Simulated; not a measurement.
1T-CaClI bilayer (AB) in a perpendicular field. The cell holds 6 atoms: 2 I, 2 Ca and 2 Cl. Its edges and angles: a = 4.263 Å, b = 4.263 Å, c = 27.507 Å, α = 90.0°, β = 90.0°, γ = 120.0°. Regions: layer 1: 1T-CaClI, 3 atoms (1 I, 1 Ca and 1 Cl); layer 2: 1T-CaClI, 3 atoms (1 I, 1 Ca and 1 Cl). Vacuum lies along c. The calculation used plane-wave DFT, PBE-D4, built-in PAW (and 4 further levels or steps), with cutoff 420 eV, 12×12×1 k-mesh, smearing width 0.02585 eV, 2 layers, stack 1T-CaClI bilayer (AB), PAW set soft 2 in one of its runs. The gap without field is 3.32 eV. The ionisation energy, upper face is 5.62 eV, the electron affinity, upper face is 2.30 eV and the step between the vacuum levels is -1.01 eV. The equivalent conductor thickness, atoms held is 8.73 Å. The equivalent conductor thickness, atoms relaxed is 9.81 Å and the largest split over 2k that stays linear in k at -0.2 V/Å is 0.166 eV Å. It took 13 runs, 6.8 min in all on 4 threads of Intel Xeon 6975P-C (Granite Rapids), shared host (the runs of this entry). The induced dipole equals that of a perfect conductor 8.73 Å thick, while the outer atoms lie 9.51 Å apart; an out-of-plane ε follows only once a thickness t is chosen, by 1 − 1/ε = 8.73 Å / t. The two faces differ: the vacuum level above lies 1.01 eV lower than the one below. The program's warnings: xc potential rough in thin density. Semilocal functionals give gaps that are too small, and excitons are not included. The field series itself is without spin-orbit coupling.

```xyz
6
Lattice="4.2631 0.0000 0.0000 -2.1316 3.6920 0.0000 0.0000 0.0000 27.5068" Properties=species:S:1:pos:R:3
I     2.1316    1.2307    9.0000
Ca    0.0000    0.0000   10.8849
Cl    0.0000    2.4613   12.1655
I     0.0000    0.0000   15.3317
Ca    0.0000    2.4613   17.2111
Cl    2.1316    1.2307   18.5068
```

1T-SnSe2 bilayer (AB) in a perpendicular field. The cell holds 6 atoms: 4 Se and 2 Sn. Its edges and angles: a = 3.828 Å, b = 3.828 Å, c = 27.421 Å, α = 90.0°, β = 90.0°, γ = 120.0°. Regions: layer 1: 1T-SnSe2, 3 atoms (2 Se and 1 Sn); layer 2: 1T-SnSe2, 3 atoms (2 Se and 1 Sn). Vacuum lies along c. The calculation used plane-wave DFT, PBE-D3(BJ), built-in PAW (and 2 further levels or steps), with cutoff 420 eV, 12×12×1 k-mesh, smearing width 0.02585 eV, 2 layers, stack 1T-SnSe2 bilayer (AB), PAW set soft 2 in one of its runs. The gap without field is 0.473 eV and the ionisation energy, upper face is 5.94 eV. The electron affinity, upper face is 5.46 eV and the equivalent conductor thickness, atoms held is 10.7 Å. It took 9 runs, 3.3 min in all on 4 threads of Intel Xeon 6975P-C (Granite Rapids), shared host (the runs of this entry). The induced dipole equals that of a perfect conductor 10.71 Å thick, while the outer atoms lie 9.42 Å apart; an out-of-plane ε follows only once a thickness t is chosen, by 1 − 1/ε = 10.71 Å / t. The gap goes from 0.47 eV to 0.36 eV at 0.3 V/Å. The program's warnings: xc potential rough in thin density. Semilocal functionals give gaps that are too small, and excitons are not included. Spin-orbit coupling is left out, which matters for the bands of elements this heavy.

```xyz
6
Lattice="3.8279 0.0000 0.0000 -1.9140 3.3151 0.0000 0.0000 0.0000 27.4209" Properties=species:S:1:pos:R:3
Se    1.9140    1.1050    9.0000
Sn    0.0000    0.0000   10.5976
Se    0.0000    2.2100   12.1943
Se    0.0000    0.0000   15.2266
Sn    0.0000    2.2100   16.8234
Se    1.9140    1.1050   18.4209
```

[Logs are printed without paths, hosts, clocks, repeated set-up lines and the standing remarks that a program may print on its own settings, such as how far it seeks lower states.]

[Hosts, paths, dates, database ids (printed as entryN), source tags and the programs' standing remarks are cut or masked in the printed files.]

[Maps of the electrostatic potential energy from the program leave out the sawtooth potential of an applied field or a dipole correction, so their vacuum need not be flat; planar profiles and work functions include it.]
